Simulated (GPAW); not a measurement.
# 2H-TaSe2 monolayer: simulated STM images

Wanted: filled- and empty-state images of 2H-TaSe2 monolayer, with its work function.

Calculated with GPAW 26.7.0; GPAW, PAW setups; layer in a repeated cell with vacuum, relaxation of atoms and in-plane cell, in the first sound run; inputs show where later runs differ.

## (1) The structure

The cell holds 3 atoms: 2 Se and 1 Ta. Its edges and angles: a = 3.470 Å, b = 3.470 Å, c = 19.768 Å, α = 90.0°, β = 90.0°, γ = 120.0°. Vacuum lies along c.

## (2) Relaxing the atoms

Forces are removed first; all later runs use this geometry.

run.py

```python
import json
import numpy as np
from ase import Atoms
from ase.filters import FrechetCellFilter
from ase.optimize import BFGS
from gpaw import GPAW, PW

slab = Atoms(
    ['Se', 'Ta', 'Se'],
    positions=[
        [-0.00000, 2.00341, 8.00000],
        [0.00000, 0.00000, 9.88384],
        [-0.00000, 2.00341, 11.76769]],
    cell=[[3.47, 0.0, 0.0], [-1.735, 3.00511, 0.0], [0.0, 0.0, 19.7677]],
    pbc=[True, True, True])

slab.calc = GPAW(mode=PW(600), xc='PBE', kpts={'size': (9, 9, 1), 'gamma': True},
                 occupations={'name': 'fermi-dirac', 'width': 0.05}, nbands='160%',
                 convergence={'density': 1e-05}, maxiter=200,
                 symmetry={'tolerance': 1e-3}, txt='slab.txt')
result = {}
# The in-plane cell is free; stress needs a cell that repeats along all three vectors
path = []
opt = BFGS(FrechetCellFilter(slab, mask=[1, 1, 0, 0, 0, 1]), maxstep=0.2)
opt.attach(lambda: path.append((slab.get_potential_energy(), slab.positions.tolist(), slab.get_forces().tolist())))
result['relaxed'] = bool(opt.run(fmax=0.02, steps=45))
result['path'] = path
result['cell'] = slab.cell.tolist()
print('in-plane lattice', slab.cell.cellpar().round(4)[[0, 1, 5]])
energy = slab.get_potential_energy()
fermi = slab.calc.get_fermi_level()
v = slab.calc.get_electrostatic_potential().mean((0, 1)) - fermi
n = slab.calc.get_pseudo_density().mean((0, 1))
L = slab.cell[2, 2]
z = np.arange(len(v)) * L / len(v)
low, high = slab.positions[:, 2].min(), slab.positions[:, 2].max()
below, above = np.interp([low - 5.8, high + 5.8], z, v)
slopes = [np.interp(x, z, np.gradient(v, z)) for x in (low - 5.8, high + 5.8)]
eps = np.array([[slab.calc.get_eigenvalues(k, s) for k in range(len(slab.calc.get_ibz_k_points()))]
                for s in range(slab.calc.get_number_of_spins())]) - fermi
top, bottom = eps[eps < 0].max(), eps[eps > 0].min()
dipole = slab.get_dipole_moment()[2]
print(f'energy {energy:.4f} eV, Fermi level {fermi:.4f} eV, dipole {dipole:.5f} e A')
print(f'potential 5.8 A off the faces, from the Fermi level: lower {below:.4f} eV, upper {above:.4f} eV')
print(f'slope of the potential there: lower {slopes[0]:.5f}, upper {slopes[1]:.5f} eV/A')
print(f'nearest levels on the mesh: {top:.4f} and {bottom:.4f} eV')
print('magnetic moment', round(slab.get_magnetic_moment(), 3))
result.update(energy=energy, fermi=fermi, dipole=dipole, below=below, above=above, slopes=slopes, edges=[top, bottom],
              z=z.tolist(), v=v.tolist(), n=n.tolist(), positions=slab.positions.tolist(),
              forces=slab.get_forces(apply_constraint=False).tolist(), moments=slab.get_magnetic_moments().tolist())
json.dump(result, open('result.json', 'w'))
```

On the command line:

```
OMP_NUM_THREADS=1 OPENBLAS_NUM_THREADS=1 python run.py
```

Log:

```text
Step          Energy          fmax
BFGS:    0      -18.765240        2.434741
BFGS:    1      -18.939627        2.080755
BFGS:    2      -19.237842        0.967736
BFGS:    3      -19.288279        0.343509
BFGS:    4      -19.295264        0.360227
BFGS:    5      -19.310621        0.250323
BFGS:    6      -19.315033        0.102723
BFGS:    7      -19.316066        0.018390
in-plane lattice [  3.4746   3.4746 120.    ]
energy -19.3047 eV, Fermi level -1.3464 eV, dipole -0.00001 e A
potential 5.8 A off the faces, from the Fermi level: lower 5.3921 eV, upper 5.3927 eV
slope of the potential there: lower -0.00014, upper -0.00012 eV/A
nearest levels on the mesh: -0.0024 and 0.0181 eV
magnetic moment 0.0
```

Wall time 2.2 min (1 thread of AMD EPYC 7B13 (Zen 3), shared host); peak memory 0.32 GiB.

This step gave:

- dipole along the normal: -1.45e-5 e·Å
- levels nearest the Fermi level on the mesh: -0.002438, 0.01811 eV from the Fermi level

The electrostatic potential energy of an electron (without an applied field's), less the Fermi level, planar mean by z:

z (Å), electrostatic potential energy of an electron (without an applied field's), less the Fermi level, planar mean (eV) and a bar from the least value:
```
      0.0        5.4 ##############################
      0.5        5.4 ##############################
      1.0        5.4 ##############################
      1.5        5.4 ##############################
      2.0        5.4 ##############################
      2.5        5.4 ##############################
      3.0        5.4 ##############################
      3.5        5.4 ##############################
      4.0        5.4 ##############################
      4.5        5.4 ##############################
      5.0        5.4 ##############################
      5.5        5.4 ##############################
      6.0        5.3 ##############################
      6.5        5.1 ##############################
      7.0        4.1 ############################
      7.5       -0.3 #######################
      8.0      -13.9 #####
      8.5      -12.5 #######
      9.0       -4.8 #################
      9.5      -12.9 #######
     10.0      -18.1 
     10.5       -7.6 #############
     11.0       -6.3 ###############
     11.5      -17.5 #
     12.0       -6.4 ###############
     12.5        2.5 ##########################
     13.0        4.8 #############################
     13.5        5.3 ##############################
     14.0        5.4 ##############################
     14.5        5.4 ##############################
     15.0        5.4 ##############################
     15.5        5.4 ##############################
     16.0        5.4 ##############################
     16.5        5.4 ##############################
     17.0        5.4 ##############################
     17.5        5.4 ##############################
     18.0        5.4 ##############################
     18.5        5.4 ##############################
     19.0        5.4 ##############################
     19.5        5.4 ##############################
```

Pseudo valence density, planar mean against z:

```tsv
z (Å)	pseudo valence density, planar mean (e/Å³)
4.5	3.6e-5
5.0	1.6e-4
5.5	7.0e-4
6.0	0.00312
6.5	0.0147
7.0	0.0667
7.5	0.237
8.0	0.288
8.5	0.381
9.0	0.396
9.5	0.705
10.0	1.04
10.5	0.476
11.0	0.420
11.5	0.232
12.0	0.346
12.5	0.138
13.0	0.0337
13.5	0.00731
14.0	0.00158
14.5	3.5e-4
15.0	7.6e-5
```

The relaxation lowered the energy of the cell by 0.556 eV (energies extrapolated to zero smearing; the optimiser's log prints free energies). The largest force left on a free atom is 0.018 eV/Å.

## (3) The slab's potential

The work function is the vacuum plateau of the electrostatic potential less the Fermi level; a dipole layer lets the two faces have plateaus of their own.

This step: GPAW, PAW setups; slab in vacuum (GPAW 26.7.0).

The cell differs from the one that the last finished run ended in (c 19.768 → 19.348 Å).

run.py

```python
import json
import numpy as np
from ase import Atoms
from ase.dft.stm import STM
from gpaw import GPAW, PW

slab = Atoms(
    ['Se', 'Ta', 'Se'],
    positions=[
        [0.00000, 2.00608, 8.00000],
        [0.00000, 0.00000, 9.67415],
        [0.00000, 2.00608, 11.34832]],
    cell=[[3.47462, -0.0, 0.0], [-1.73731, 3.00911, 0.0], [0.0, 0.0, 19.3483]],
    pbc=[True, True, False])

slab.calc = GPAW(mode=PW(400), xc='PBE', kpts={'size': (9, 9, 1), 'gamma': True},
                 occupations={'name': 'fermi-dirac', 'width': 0.05}, nbands='160%',
                 convergence={'density': 1e-05}, maxiter=200,
                 poissonsolver={'dipolelayer': 'xy'},
                 symmetry={'tolerance': 1e-3}, txt='slab.txt')
result = {}
energy = slab.get_potential_energy()
fermi = slab.calc.get_fermi_level()
v = slab.calc.get_electrostatic_potential().mean((0, 1)) - fermi
n = slab.calc.get_pseudo_density().mean((0, 1))
L = slab.cell[2, 2]
z = np.arange(len(v)) * L / len(v)
low, high = slab.positions[:, 2].min(), slab.positions[:, 2].max()
below, above = np.interp([low - 5.8, high + 5.8], z, v)
slopes = [np.interp(x, z, np.gradient(v, z)) for x in (low - 5.8, high + 5.8)]
eps = np.array([[slab.calc.get_eigenvalues(k, s) for k in range(len(slab.calc.get_ibz_k_points()))]
                for s in range(slab.calc.get_number_of_spins())]) - fermi
top, bottom = eps[eps < 0].max(), eps[eps > 0].min()
dipole = slab.get_dipole_moment()[2]
print(f'energy {energy:.4f} eV, Fermi level {fermi:.4f} eV, dipole {dipole:.5f} e A')
print(f'potential 5.8 A off the faces, from the Fermi level: lower {below:.4f} eV, upper {above:.4f} eV')
print(f'slope of the potential there: lower {slopes[0]:.5f}, upper {slopes[1]:.5f} eV/A')
print(f'nearest levels on the mesh: {top:.4f} and {bottom:.4f} eV')
print('magnetic moment', round(slab.get_magnetic_moment(), 3))
result.update(energy=energy, fermi=fermi, dipole=dipole, below=below, above=above, slopes=slopes, edges=[top, bottom],
              z=z.tolist(), v=v.tolist(), n=n.tolist(), positions=slab.positions.tolist(),
              forces=slab.get_forces(apply_constraint=False).tolist(), moments=slab.get_magnetic_moments().tolist())

# Images need the states of the whole zone, up to time reversal
slab.calc = slab.calc.fixed_density(symmetry={'point_group': False}, txt='states.txt', nbands='220%',
                                    convergence={'bands': 'CBM+0.8'})
stm = STM(slab)
result['stm'] = []
for bias in [-0.5, 0.5]:
    height = high + 4.0
    current = stm.get_averaged_current(bias, height)
    x, y, h = stm.scan(bias, current)
    i, f = divmod(height / L * stm.ldos.shape[2], 1)
    I = abs((1 - f) * stm.ldos[:, :, int(i)] + f * stm.ldos[:, :, int(i) + 1])
    print(f'bias {bias} V: mean current at 4.0 A {current:.4e}, corrugation {np.ptp(h):.4f} A')
    result['stm'].append(dict(bias=bias, current=current, h=(h - high).tolist(), I=I.tolist()))
json.dump(result, open('result.json', 'w'))
```

Log:

```text
energy -19.2770 eV, Fermi level -1.2596 eV, dipole 0.00028 e A
potential 5.8 A off the faces, from the Fermi level: lower 5.3949 eV, upper 5.3923 eV
slope of the potential there: lower -0.00001, upper 0.00001 eV/A
nearest levels on the mesh: -0.0024 and 0.0181 eV
magnetic moment 0.0
bias -0.5 V: mean current at 4.0 A 3.4659e-07, corrugation 0.5582 A
bias 0.5 V: mean current at 4.0 A 8.0548e-07, corrugation 0.2786 A
```

It took 56 s on 1 thread; peak memory 0.31 GiB.

This step gave:

```yaml
dipole_along_the_normal: 2.76e-4 e·Å
levels_nearest_the_fermi_level_on_the_mesh: -0.002441, 0.01806 eV from the Fermi level
upper_work_function: 5.392 eV
lower_work_function: 5.395 eV
corrugation_minus_0p5: 0.5582 Å
corrugation_0p5: 0.2786 Å
```

Table of electrostatic potential energy of an electron (without an applied field's), less the Fermi level, planar mean by z:

z (Å), electrostatic potential energy of an electron (without an applied field's), less the Fermi level, planar mean (eV) and a bar from the least value:
```
      0.0        5.4 ##############################
      0.5        5.4 ##############################
      1.0        5.4 ##############################
      1.5        5.4 ##############################
      2.0        5.4 ##############################
      2.5        5.4 ##############################
      3.0        5.4 ##############################
      3.5        5.4 ##############################
      4.0        5.4 ##############################
      4.5        5.4 ##############################
      5.0        5.4 ##############################
      5.5        5.4 ##############################
      6.0        5.3 ##############################
      6.5        4.9 #############################
      7.0        3.0 ###########################
      7.5       -4.8 #################
      8.0      -17.6 
      8.5       -7.3 #############
      9.0       -6.7 ##############
      9.5      -17.3 
     10.0      -14.3 ####
     10.5       -5.1 ################
     11.0      -10.9 #########
     11.5      -15.6 ###
     12.0       -1.4 #####################
     12.5        3.8 ############################
     13.0        5.1 ##############################
     13.5        5.3 ##############################
     14.0        5.4 ##############################
     14.5        5.4 ##############################
     15.0        5.4 ##############################
     15.5        5.4 ##############################
     16.0        5.4 ##############################
     16.5        5.4 ##############################
     17.0        5.4 ##############################
     17.5        5.4 ##############################
     18.0        5.4 ##############################
     18.5        5.4 ##############################
     19.0        5.4 ##############################
```

The pseudo valence density, planar mean oscillates, so the rows of the table below give means over windows of 1 Å about each position, cut where the curve ends. Its maxima inside the range that stand out by 2 % of the span (Å: e/Å³): 7.5: 0.338, 8.4: 0.425, 9.7: 1.12, 11.0: 0.425, 11.8: 0.338. Its minima: 8.0: 0.202, 8.8: 0.396, 10.5: 0.396, 11.4: 0.202.

Pseudo valence density, planar mean against z; means over each step:

z (Å), pseudo valence density, planar mean (e/Å³) and a bar:
```
        4       0.00 
        5       0.00 
        6       0.01 
        7       0.14 ######
        8       0.31 ############
        9       0.55 ######################
       10       0.76 ##############################
       11       0.35 ##############
       12       0.23 #########
       13       0.03 #
       14       0.00 
       15       0.00
```

Tip height over the top atom over a1 and a2. Sample bias -0.5 V, constant current at the mean current 4.0 Å over the top atom.

Ten even steps from '_' (3.61 Å) to '@' (4.17 Å):
```
__..--==++####%%%%%%%%####++==--..__
..--==++####%%%%%%%%%%####++==--....
--==++**##%%%%@@@@%%%%##**++==--::::
==++####%%%%@@@@@@%%%%####++====--==
++####%%%%@@@@@@@@%%%%####++++====++
####%%%%@@@@@@@@@@%%%%####**++++++**
##%%%%@@@@@@@@@@@@%%%%##************
##%%%%@@@@@@@@@@%%%%####**********##
%%%%%%%%%%%%%%%%%%%%####********####
##%%%%%%%%%%%%%%########******######
####################################
######**######********######********
++++++++++++**********####**********
==========++++********##********++++
--------====++******####******++====
......::--==++****######****++==--::
____..::==++****########****++==::..
____..--==++######%%######++==--..__
```
Columns: a1 from 0 to 0.944; rows upwards: a2 from 0 to 0.944.

(Part 1 of 2 ends here.)

[Logs are printed without paths, hosts, clocks, repeated set-up lines and the standing remarks that a program may print on its own settings, such as how far it seeks lower states.]

[Hosts, paths, dates, database ids (printed as entryN), source tags and the programs' standing remarks are cut or masked in the printed files.]
